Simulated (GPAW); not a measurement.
# Au chain with an Al atom on top of one atom: current against bias, fitted and tested on a withheld row

System: Au chain with an Al atom on top of one atom, 11 Au and 1 Al in the cell. Cell as run: a = 9.000, b = 9.000, c = 28.600 Å, angles 90.0, 90.0, 90.0°, 12 atoms. From the study “The basis that the transmission of a Au chain with an Al atom on top of one atom needs”.

Method: GPAW LCAO, PAW setups; Landauer transmission from Green's functions with principal layers (ASE), zero bias; GPAW LCAO, PAW setups; Landauer transmission from Green's functions with principal layers (ASE), zero bias (GPAW 26.7.0). Settings shared by all rows: DZP basis, PBE, grid spacing 0.2 Å, smearing width 0.1 eV, energies (-2, 2, 0.05) eV, broadening 0.0001 eV, 1×1×3 SCF mesh, 15 k-points along the leads, period 7.8 Å, temperature 200 K. The geometry was built from estimated bond lengths and not relaxed, so the numbers describe this model structure. Spin-orbit coupling is left out, which matters for the heavy atoms here. The currents use the zero-bias T(E) throughout, which holds only while the bias is small against the distance to the nearest feature.

Current through one cell, from the zero-bias transmission. not self-consistent under bias; the bias window is split evenly.

The table, with one value held back:

```
bias (V)  current (μA)
     0.1           7.6
     0.2          15.1
     0.5             ?
       1          84.7
     1.5         131.9
       2         182.9
```

Q: Fit the rows given and predict the current at bias = 0.5 V.

**Law.** With a transmission fixed at zero bias and a window split evenly, the current is odd in the bias: the first term is the conductance and the next ones follow the change of the transmission across the window. In symbols, I = c1 V + c3 V³ + c5 V⁵, with current in μA.

**Fit.** Least squares on 5 rows gives c1 = 80.049, c3 = 4.5341 and c5 = -0.42244.

```
bias (V)  computed     fit  computed − fit
     0.1       7.6    8.01           -0.41
     0.2      15.1   16.05           -0.95
       1      84.7   84.16            0.54
     1.5     131.9  132.17           -0.27
       2     182.9  182.85            0.05
```

In this fit the linear term is a conductance of 1.03 G₀ (G₀ = 77.48 μS).

**Prediction.** At bias = 0.5 V the law predicts 40.58 μA. The computed value is 39.7 μA, 0.88 below the prediction (2.2 % of it). The row lies between fitted rows, so this is an interpolation. The miss is 1.6 times the rms residual of the fit, 0.53.

Cost of the run (GPAW, transmission, PBE, LCAO, AlAu11, 12 atoms, k-mesh 1×1×3, basis dzp, transverse mesh 1×1): 37 s of wall time on 1 thread of Arm Neoverse V1, shared host.

[Logs are printed without paths, hosts, clocks, repeated set-up lines and the standing remarks that a program may print on its own settings, such as how far it seeks lower states.]

[Hosts, paths, dates, database ids (printed as entryN), source tags and the programs' standing remarks are cut or masked in the printed files.]
